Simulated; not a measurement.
# Si(111) with OH, oxygen in 2 back bonds: bands and core levels

Wanted: the XPS lines and the band structure of Si(111) with OH, oxygen in 2 back bonds.

Method: DFT, PBE, plane-wave PAW, default files, scalar-relativistic, in the first sound run; inputs show where later runs differ.

## 1. Set-up

The cell holds 38 atoms: 8 H, 6 O and 24 Si. Cell: a = 7.679 Å, b = 7.679 Å, c = 25.234 Å, α = 90.0°, β = 90.0°, γ = 60.0°. It derives from Si. How the cell was made: terminated face; group: OH; share of top atoms: 1; rest: H; oxygen in back bonds: 2; lower face: H. Regions: ad, 10 atoms (6 O and 4 H); L1, 4 atoms (4 Si); L2, 4 atoms (4 Si); L3, 4 atoms (4 Si); mid, 4 atoms (4 Si); rest, 12 atoms (8 Si and 4 H). Vacuum lies along c.

## 2. Bands by layer

This is the main run. States are solved along the surface zone's path and weighed by where they lie along the normal, since photoemission sees the top layers. The cell holds 4 small cells, so the bands are unfolded.

The input, input.yaml:

```yaml
crystal:
  lattice:
    - [7.6791796437, 0.0, 0.0]
    - [3.8395898218, 6.6503646517, 0.0]
    - [0.0, 0.0, 25.2337769138]
  atoms:
    - { symbol: H, position: [0.1899467296, 0.0526603288, 0.7014152528] }
    - { symbol: H, position: [0.4966231452, 0.1134820975, 0.7010995955] }
    - { symbol: H, position: [0.0173165765, 0.5471184592, 0.6966947068] }
    - { symbol: H, position: [0.588761509, 0.5072705511, 0.6989179873] }
    - { symbol: O, position: [0.0823672907, 0.0209614464, 0.6964881942] }
    - { symbol: O, position: [0.4710996013, 0.0147689417, 0.6840259886] }
    - { symbol: O, position: [-0.0080955711, 0.4440124966, 0.6823543342] }
    - { symbol: O, position: [0.4887738971, 0.4856178644, 0.6811400034] }
    - { symbol: Si, position: [0.0561316038, -0.0422375058, 0.636646539] }
    - { symbol: Si, position: [0.5075114046, 0.0003174693, 0.6174190728] }
    - { symbol: Si, position: [0.0014907522, 0.4450332915, 0.615621146] }
    - { symbol: Si, position: [0.4773784009, 0.5144139937, 0.6148296141] }
    - { symbol: O, position: [0.8494666849, 0.115545922, 0.6044191863] }
    - { symbol: O, position: [0.9982936027, 0.7789399403, 0.6399735016] }
    - { symbol: Si, position: [0.7984935176, 0.3378974549, 0.5800529575] }
    - { symbol: Si, position: [0.3303253724, 0.3288789154, 0.5835369926] }
    - { symbol: Si, position: [0.8389208128, 0.7819182501, 0.5917273421] }
    - { symbol: Si, position: [0.3381500972, 0.8432030203, 0.5844245089] }
    - { symbol: Si, position: [0.8274419767, 0.33766206, 0.4880651608] }
    - { symbol: Si, position: [0.3346954599, 0.3310037105, 0.4904310082] }
    - { symbol: Si, position: [0.8400315062, 0.8300197775, 0.4963551041] }
    - { symbol: Si, position: [0.3304048873, 0.8364947833, 0.4910569102] }
    - { symbol: Si, position: [0.1638201985, 0.1688267431, 0.4593401574] }
    - { symbol: Si, position: [0.6689938721, 0.1603634405, 0.4599194767] }
    - { symbol: Si, position: [0.1671270798, 0.6655065559, 0.4600884828] }
    - { symbol: Si, position: [0.6659395179, 0.6735876283, 0.4602226366] }
    - { symbol: Si, position: [0.166666667, 0.166666667, 0.36632459] }
    - { symbol: Si, position: [0.666666667, 0.166666667, 0.36632459] }
    - { symbol: Si, position: [0.166666667, 0.666666667, 0.36632459] }
    - { symbol: Si, position: [0.666666667, 0.666666667, 0.36632459] }
    - { symbol: Si, position: [0.0, 0.0, 0.335264912] }
    - { symbol: Si, position: [0.5, 0.0, 0.335264912] }
    - { symbol: Si, position: [0.0, 0.5, 0.335264912] }
    - { symbol: Si, position: [0.5, 0.5, 0.335264912] }
    - { symbol: H, position: [0.0, 0.0, 0.277405956] }
    - { symbol: H, position: [0.5, 0.0, 0.277405956] }
    - { symbol: H, position: [0.0, 0.5, 0.277405956] }
    - { symbol: H, position: [0.5, 0.5, 0.277405956] }
kpoints:
  mp_grid: { grid: [3, 3, 1] }
scf:
  occupations: { method: fermi_dirac, width: 0.02 }
  n_extra_bands: 36
hamiltonian:
  xc: pbe
  pseudopotentials: { kind: paw }
output:
  forces: true
  write_potential: true
  volumetric_format: []
  efg: { contact_densities: true }
  dos:
    projected:
      site_lists:
        adsorbate: [4, 0, 12, 13, 5, 1, 6, 2, 7, 3]
        layer_1: [8, 9, 10, 11]
        layer_2: [14, 15, 16, 17]
        layer_3: [18, 19, 20, 21]
        middle: [22, 23, 24, 25]
        other_layers: [26, 27, 28, 29, 30, 31, 32, 33, 34, 35, 36, 37]
    de: 0.05
    e_range: [-30, 12]
    method: { smearing: { sigma: 0.12, scheme: gaussian } }
  eigenstates:
    kpoints:
      - [0.33333333, -0.33333333, 0.0]
      - [0.25, -0.375, 0.0]
      - [0.16666667, -0.41666667, 0.0]
      - [0.08333333, -0.45833333, 0.0]
      - [0.0, 0.5, 0.0]
      - [-0.08333333, 0.45833333, 0.0]
      # [... 29 more points ...]
      - [0.25, 0.5, 0.0]
      - [0.29166667, -0.41666667, 0.0]
    e_range: [-8.0, 6.0]
    unfold:
      supercell_matrix: [[2, 0, 0], [0, 2, 0], [0, 0, 1]]
      layers:
        axis: 3
        edges: [0.118888, 0.391844, 0.391944, 0.592753, 0.598073, 0.85993]
efield:
  axis: 3
  dipole_correction: true
```

Launch:

```console
$ dft run input.yaml --threads 4 --pin off --max-ram 8192MiB --backend cpu --events-out ev --progress --plain --runs-dir out
```

Numbers of over 12 decimals in the logs are rounded to 6 here.

What it wrote:

```text
scf.n_extra_bands = 36 over 70 filled bands (N_el = 140.0): the run solves 106 bands
Engine: dft, x86_64-unknown-linux-gnu
Pseudopotentials: kind: paw
Pseudopotential: H, paw, valence charge 1, recommended cutoff 420 eV (normal), H.paw
Pseudopotential: O, paw, valence charge 6, recommended cutoff 420 eV (normal), O.paw
Pseudopotential: Si, paw, valence charge 4, recommended cutoff 420 eV (normal), Si.paw
Functional definition: PBE
  parameter kappa = 0.804
  parameter beta = 0.066725
  exchange = pbe_x(kappa = kappa, mu = beta*pi^2/3)
  correlation = pbe_c(beta = beta)
Crystal: 38 atoms, lattice volume = 1288.672 Å³
Basis set: ecut = 420 eV, 25063 PW (Γ), exchange–correlation on 108×108×360 points (8 copies of the dense FFT grid, shifted against one another)
Bands: 106, of which v1, the nominal top of the filled ones, is band 70 counted from 1 (69 counted from 0)
Symmetry: 1 space group operations
Space group: P1 (ITA 1), of the structure as read, at distance tolerance 1.1e-4 Å
k-points: 5 of 9 (time reversal used)
Non-local potential: H, projectors of the file, l = 0: 2, l = 1: 1
Non-local potential: O, projectors of the file, l = 0: 2, l = 1: 2, l = 2: 1
Non-local potential: Si, projectors of the file, l = 0: 2, l = 1: 2, l = 2: 2
PAW form: soft (Blöchl's): semilocal exchange-correlation on the pseudo side does not see the compensation charge
PAW one-centre angular grid: H, 110 points (default); XC on 64 Gauss nodes
PAW one-centre angular grid: O, 110 points (default); XC on 64 Gauss nodes
PAW one-centre angular grid: Si, 110 points (default); XC on 64 Gauss nodes
Initial density: superposition of atomic densities (neutral atoms: chi_scale 0, normalization atom), corrected by the library's trained network
Initial wavefunctions: pseudopotential atomic-orbital guess
Functional: x = pbe(κ = 0.804, μ = 0.219515), c = pbe(β = 0.066725)
SCF iter   1: F=—  HF=-18793.588115 eV  |F-HF|=—  |Δ(HF+E_count)|=         —  Δρ=2.57e-3  dr2=5.31e-1  ethr=1.77e-3  p=-0.085 e·Å  D=-1.19e-2 V/Å  ΔV_dip=0.30 eV  dr2_dipole=1.05e-2  V_vac-E_F(+/−)=4.03/3.73 eV  ⟨swp⟩=8.0  Hψ=2919  notcnv=0  defer=41
efield: sawtooth ramp at fractional position 0.9394 (placed from the atoms, in the widest stretch of the axis that holds none; the zero of the levels goes with the place), width 0.1000; the density the first Hamiltonian is built on has a dipole p = -0.085 e·Å; the dipole correction subtracts the counter field D = -1.19e-2 V/Å, which shifts the + side's vacuum level by +0.30 eV against the − side's; the planar-averaged density in the ramp window peaks in size at 1.2e-5 e/Å³
preconditioner: auto → Resta (q_TF=auto, 1.885 Å⁻¹)  ε∞=2.8  [insulator: Δε(μ)=1.245 eV  Ē_g=8.688 eV  σ=0.020 eV  W_gap=1.00  n_scr=134 (ndim 8)  ℏωp=11.7 eV  f_vac=0.511  D(μ)=0.00/eV (n_scr^D=0)  ε∞_Penn≈2.8  vacuum switching on, ρ_ref=5.5e-3 e/Å³]
SCF iter   2: F=—  HF=-18793.519152 eV  |F-HF|=—  |Δ(HF+E_count)|=   6.90e-2  Δρ=1.54e-3  dr2=6.00e-2  ethr=3.79e-4  p=-0.019 e·Å  D=-2.70e-3 V/Å  ΔV_dip=0.07 eV  dr2_dipole=1.29e-2  V_vac-E_F(+/−)=4.27/4.20 eV  ⟨swp⟩=3.6  Hψ=897  notcnv=0  defer=148
SCF iter   3: F=—  HF=-18793.512839 eV  |F-HF|=—  |Δ(HF+E_count)|=   6.31e-3  Δρ=6.50e-4  dr2=8.30e-3  ethr=4.29e-5  p=-0.079 e·Å  D=-1.11e-2 V/Å  ΔV_dip=0.28 eV  dr2_dipole=8.79e-4  V_vac-E_F(+/−)=4.36/4.08 eV  ⟨swp⟩=3.2  Hψ=693  notcnv=0  defer=148
SCF iter   4: F=—  HF=-18793.514094 eV  |F-HF|=—  |Δ(HF+E_count)|=   1.25e-3  Δρ=2.93e-4  dr2=3.69e-3  ethr=5.93e-6  p=-0.061 e·Å  D=-8.53e-3 V/Å  ΔV_dip=0.22 eV  dr2_dipole=1.25e-3  V_vac-E_F(+/−)=4.34/4.13 eV  ⟨swp⟩=2.8  Hψ=700  notcnv=0  defer=148
SCF iter   5: F=—  HF=-18793.514126 eV  |F-HF|=—  |Δ(HF+E_count)|=   3.26e-5  Δρ=1.17e-4  dr2=2.34e-4  ethr=2.64e-6  p=-0.078 e·Å  D=-1.10e-2 V/Å  ΔV_dip=0.28 eV  dr2_dipole=2.72e-5  V_vac-E_F(+/−)=4.40/4.13 eV  ⟨swp⟩=2.2  Hψ=532  notcnv=0  defer=148
SCF iter   6: F=—  HF=-18793.514200 eV  |F-HF|=—  |Δ(HF+E_count)|=   7.38e-5  Δρ=4.75e-5  dr2=2.74e-5  ethr=1.67e-7  p=-0.077 e·Å  D=-1.09e-2 V/Å  ΔV_dip=0.27 eV  dr2_dipole=1.04e-7  V_vac-E_F(+/−)=4.41/4.14 eV  ⟨swp⟩=2.0  Hψ=769  notcnv=0  defer=148
SCF iter   7: F=—  HF=-18793.514270 eV  |F-HF|=—  |Δ(HF+E_count)|=   6.96e-5  Δρ=1.58e-5  dr2=3.34e-6  ethr=1.96e-8  p=-0.078 e·Å  D=-1.09e-2 V/Å  ΔV_dip=0.28 eV  dr2_dipole=5.24e-8  V_vac-E_F(+/−)=4.41/4.14 eV  ⟨swp⟩=2.0  Hψ=827  notcnv=0  defer=148
SCF iter   8: F=—  HF=-18793.514272 eV  |F-HF|=—  |Δ(HF+E_count)|=   2.39e-6  Δρ=6.30e-6  dr2=4.81e-7  ethr=2.38e-9  p=-0.078 e·Å  D=-1.09e-2 V/Å  ΔV_dip=0.27 eV  dr2_dipole=4.71e-11  V_vac-E_F(+/−)=4.41/4.14 eV  ⟨swp⟩=2.0  Hψ=730  notcnv=0  defer=148
SCF iter   9: F=-18793.514272 eV  HF=-18793.514272 eV  |F-HF|=7.05e-9  |Δ(HF+E_count)|=   1.91e-7  Δρ=2.56e-6  dr2=7.35e-8  ethr=7.14e-11  p=-0.078 e·Å  D=-1.09e-2 V/Å  ΔV_dip=0.27 eV  dr2_dipole=2.59e-10  V_vac-E_F(+/−)=4.41/4.14 eV  ⟨swp⟩=24.4  Hψ=6008  notcnv=0
SCF 1 converged in 9 iterations: F = -18793.514272 eV  dr2 = 7.35e-8
  greatest PAW one-centre occupation: 0.869 electrons in one spin orbital (limit 2), on the O atom at site 12 (counted from 0), in its partial waves of l = 0
NSCF: frozen V_eff on 37 k-points
efield: sawtooth ramp at fractional position 0.9394 (kept from the solve that this one continues, or follows in the run), width 0.1000; the density the first Hamiltonian is built on has a dipole p = -0.078 e·Å; the dipole correction subtracts the counter field D = -1.09e-2 V/Å, which shifts the + side's vacuum level by +0.27 eV against the − side's; the planar-averaged density in the ramp window peaks in size at 2.1e-6 e/Å³
WARN: The output density's exchange-correlation potential varies sharply where the density is thin. Do not read a vacuum level from v_tot or v_xc, or from such a field of the output density. On a cell that repeats whose density bears no net charge and no dipole along the vacuum's axis use v_es (v_loc + v_h of the components); under efield.dipole_correction with no amplitude use v_es + v_field, which holds any externa [...]
SCF converged after 9 iterations
Free energy (F): -18793.514272 eV
Harris-Foulkes:  -18793.514272 eV  (|F-HF|=7.05e-9)
Internal energy: -18793.514272 eV  (E = F + TS)
E sigma→0 (E₀):  -18793.514272 eV
Fermi energy:    0.296607 eV
Dipole field:    D = -0.010905 V/Å  (p = -0.077661 e·Å, saw-weighted, corrected)
Work function:   Φ+ = 4.4125 eV   Φ− = 4.1374 eV
Levels:          The Fermi level and band energies are counted from a zero that moves with the ramp; work functions are not
--- Per-component energies (eV) ---
[...]
atom  18  Si    -0.00221929    -0.00350453     0.00959399
  atom  19  Si     0.00385758    -0.00187667     0.00271310
  atom  20  Si    -0.00558338    -0.00033669    -0.00048458
  atom  21  Si    -0.00618314     0.00328853    -0.00186115
  atom  22  Si    -0.00083579     0.00265385    -0.00027124
  atom  23  Si    -0.00012229     0.00120922    -0.00361037
  atom  24  Si     0.00118101     0.00087013     0.00330048
  atom  25  Si     0.00199095    -0.00239981     0.00313556
  atom  26  Si    -0.00017917    -0.00099620    -0.00081551
  atom  27  Si     0.01167605    -0.01905062    -0.18863366
  atom  28  Si    -0.06111901    -0.17928269    -0.06729812
  atom  29  Si    -0.02939001     0.04367528    -0.03978913
  atom  30  Si     0.08005883     0.15390567    -0.01541356
  atom  31  Si    -0.00001015     0.01407737     0.82741594
  atom  32  Si     0.02202710    -0.00183075     0.76628999
  atom  33  Si     0.00459514    -0.02085976     0.85696846
  atom  34  Si    -0.02356404     0.00424457     0.95777189
  atom  35  H      0.00232126    -0.00508148    -0.77693805
  atom  36  H     -0.01733596     0.00646691    -0.78454021
  atom  37  H     -0.00405474     0.00951211    -0.77270193
  atom  38  H      0.01662293    -0.00591769    -0.76322039
  max |Σ_I F_I| component: 2.55e-4 eV/Å
--- PAW observables at the nuclei: V_zz in 10²¹ V/m², potentials from the cell's mean, atoms counted from 1 ---
  atom   1  H  V_zz =    +3.837573   η = 0.0712   by run symmetry: allowed
            electrostatic potential = -31.584625 V   contact ρ = 2.877763 e/Å³
  atom   2  H  V_zz =    +4.194781   η = 0.0643   by run symmetry: allowed
            electrostatic potential = -31.306019 V   contact ρ = 2.991325 e/Å³
  atom   3  H  V_zz =    +4.119110   η = 0.0552   by run symmetry: allowed
            electrostatic potential = -31.735121 V   contact ρ = 2.985786 e/Å³
  atom   4  H  V_zz =    +4.222307   η = 0.0628   by run symmetry: allowed
            electrostatic potential = -31.494655 V   contact ρ = 2.991421 e/Å³
  atom   5  O  V_zz =   +11.625732   η = 0.5868   by run symmetry: allowed
            electrostatic potential = -613.769885 V   contact ρ = 2155.444814 e/Å³
  atom   6  O  V_zz =   +12.604453   η = 0.7314   by run symmetry: allowed
            electrostatic potential = -613.344554 V   contact ρ = 2155.792150 e/Å³
  atom   7  O  V_zz =   +12.094634   η = 0.6836   by run symmetry: allowed
            electrostatic potential = -613.794787 V   contact ρ = 2156.159165 e/Å³
  atom   8  O  V_zz =   +12.727372   η = 0.6998   by run symmetry: allowed
            electrostatic potential = -613.561968 V   contact ρ = 2155.846120 e/Å³
  atom   9  Si V_zz =    +2.781862   η = 0.2471   by run symmetry: allowed
            electrostatic potential = -1350.264023 V   contact ρ = 12805.777215 e/Å³
  atom  10  Si V_zz =    +3.025776   η = 0.3956   by run symmetry: allowed
            electrostatic potential = -1350.915842 V   contact ρ = 12809.748785 e/Å³
  atom  11  Si V_zz =    +2.380304   η = 0.9155   by run symmetry: allowed
            electrostatic potential = -1351.281187 V   contact ρ = 12809.666437 e/Å³
  atom  12  Si V_zz =    +2.308859   η = 0.5315   by run symmetry: allowed
            electrostatic potential = -1351.046600 V   contact ρ = 12809.533745 e/Å³
  atom  13  O  V_zz =    +6.247300   η = 0.6704   by run symmetry: allowed
            electrostatic potential = -613.793505 V   contact ρ = 2156.246873 e/Å³
  atom  14  O  V_zz =    +6.913965   η = 0.7103   by run symmetry: allowed
            electrostatic potential = -613.859131 V   contact ρ = 2156.630440 e/Å³
  atom  15  Si V_zz =    +3.800753   η = 0.4355   by run symmetry: allowed
            electrostatic potential = -1351.377550 V   contact ρ = 12809.783650 e/Å³
  atom  16  Si V_zz =    -0.292115   η = 0.7863   by run symmetry: allowed
            electrostatic potential = -1351.741444 V   contact ρ = 12810.581179 e/Å³
  atom  17  Si V_zz =    +4.335445   η = 0.9867   by run symmetry: allowed
            electrostatic potential = -1350.837311 V   contact ρ = 12810.875138 e/Å³
  atom  18  Si V_zz =    +1.350533   η = 0.5143   by run symmetry: allowed
            electrostatic potential = -1352.070646 V   contact ρ = 12809.782151 e/Å³
  atom  19  Si V_zz =    -0.513136   η = 0.8717   by run symmetry: allowed
            electrostatic potential = -1351.586203 V   contact ρ = 12810.362094 e/Å³
  atom  20  Si V_zz =    +0.317125   η = 0.4511   by run symmetry: allowed
            electrostatic potential = -1351.389924 V   contact ρ = 12810.500827 e/Å³
  atom  21  Si V_zz =    -0.455466   η = 0.9514   by run symmetry: allowed
            electrostatic potential = -1351.236410 V   contact ρ = 12811.139418 e/Å³
  atom  22  Si V_zz =    +1.035975   η = 0.2217   by run symmetry: allowed
            electrostatic potential = -1351.251778 V   contact ρ = 12810.589659 e/Å³
  atom  23  Si V_zz =    -0.127071   η = 0.2969   by run symmetry: allowed
            electrostatic potential = -1351.388539 V   contact ρ = 12810.456801 e/Å³
  atom  24  Si V_zz =    -0.186613   η = 0.7725   by run symmetry: allowed
            electrostatic potential = -1351.336079 V   contact ρ = 12810.567920 e/Å³
  atom  25  Si V_zz =    +0.243901   η = 0.8254   by run symmetry: allowed
            electrostatic potential = -1351.315542 V   contact ρ = 12810.566449 e/Å³
  atom  26  Si V_zz =    -0.161734   η = 0.5510   by run symmetry: allowed
            electrostatic potential = -1351.276137 V   contact ρ = 12810.555066 e/Å³
  atom  27  Si V_zz =    +0.033817   η = 0.8855   by run symmetry: allowed
            electrostatic potential = -1351.544991 V   contact ρ = 12810.118635 e/Å³
  atom  28  Si V_zz =    +0.272004   η = 0.2171   by run symmetry: allowed
            electrostatic potential = -1351.502300 V   contact ρ = 12810.172464 e/Å³
  atom  29  Si V_zz =    +0.389684   η = 0.1386   by run symmetry: allowed
            electrostatic potential = -1351.472129 V   contact ρ = 12810.158830 e/Å³
  atom  30  Si V_zz =    +0.484459   η = 0.1471   by run symmetry: allowed
            electrostatic potential = -1351.467133 V   contact ρ = 12810.191194 e/Å³
  atom  31  Si V_zz =    -1.833231   η = 0.0320   by run symmetry: allowed
            electrostatic potential = -1351.588597 V   contact ρ = 12809.563449 e/Å³
  atom  32  Si V_zz =    -1.805769   η = 0.0589   by run symmetry: allowed
            electrostatic potential = -1351.624582 V   contact ρ = 12809.566428 e/Å³
  atom  33  Si V_zz =    -1.845902   η = 0.0437   by run symmetry: allowed
            electrostatic potential = -1351.567435 V   contact ρ = 12809.562380 e/Å³
  atom  34  Si V_zz =    -1.856877   η = 0.0566   by run symmetry: allowed
            electrostatic potential = -1351.520044 V   contact ρ = 12809.566113 e/Å³
  atom  35  H  V_zz =    +1.587849   η = 0.0007   by run symmetry: allowed
            electrostatic potential = -34.771138 V   contact ρ = 3.004328 e/Å³
  atom  36  H  V_zz =    +1.589468   η = 0.0005   by run symmetry: allowed
            electrostatic potential = -34.811465 V   contact ρ = 3.005784 e/Å³
  atom  37  H  V_zz =    +1.586866   η = 0.0009   by run symmetry: allowed
            electrostatic potential = -34.748164 V   contact ρ = 3.003492 e/Å³
  atom  38  H  V_zz =    +1.585479   η = 0.0007   by run symmetry: allowed
            electrostatic potential = -34.676271 V   contact ρ = 2.999370 e/Å³
--- Band table (eV; the first three rows and the last of 5) ---
  k-point 0: bands = [... 66 lower, -0.8378, -0.6988, -0.3407, -0.3170, 0.9065, 0.9580, 1.0262, 1.3634, ... 32 higher]
  k-point 1: bands = [... 66 lower, -1.3541, -1.1165, -0.9356, -0.6151, 1.0875, 1.5074, 1.6943, 1.8066, ... 32 higher]
  k-point 2: bands = [... 66 lower, -1.3707, -1.0943, -1.0054, -0.7031, 1.0700, 1.4559, 1.6397, 1.7710, ... 32 higher]
  k-point 4: bands = [... 66 lower, -1.5243, -1.3346, -1.1385, -0.9619, 1.7302, 1.9249, 2.0943, 2.2311, ... 32 higher]
```

It took 3.8 min on 4 threads of Intel Xeon at 2.80GHz (Skylake/Cascade Lake), shared host; peak memory 5.4 GiB.

This step gave:

```
free energy                                                         : -18793.5143 eV
Fermi energy                                                        : 0.2966 eV
symmetry operations                                                 : 1
gap on the k-mesh                                                   : 1.224 eV
zero of energy                                                      : valence-band maximum
share of occupied states in no projected shell                      : 0.0123 of the occupied states in the window
ionisation potential, upper face                                    : 5.026 eV
upper vacuum level less the lowest empty level (Kohn–Sham affinity) : 3.803 eV
ionisation potential, lower face                                    : 4.751 eV
```

(Continued in part 2 of 3.)

[Logs are printed without paths, hosts, clocks, repeated set-up lines and the standing remarks that a program may print on its own settings, such as how far it seeks lower states.]

[Hosts, paths, dates, database ids (printed as entryN), source tags and the programs' standing remarks are cut or masked in the printed files.]

[Maps of the electrostatic potential energy from the program leave out the sawtooth potential of an applied field or a dipole correction, so their vacuum need not be flat; work functions include it.]
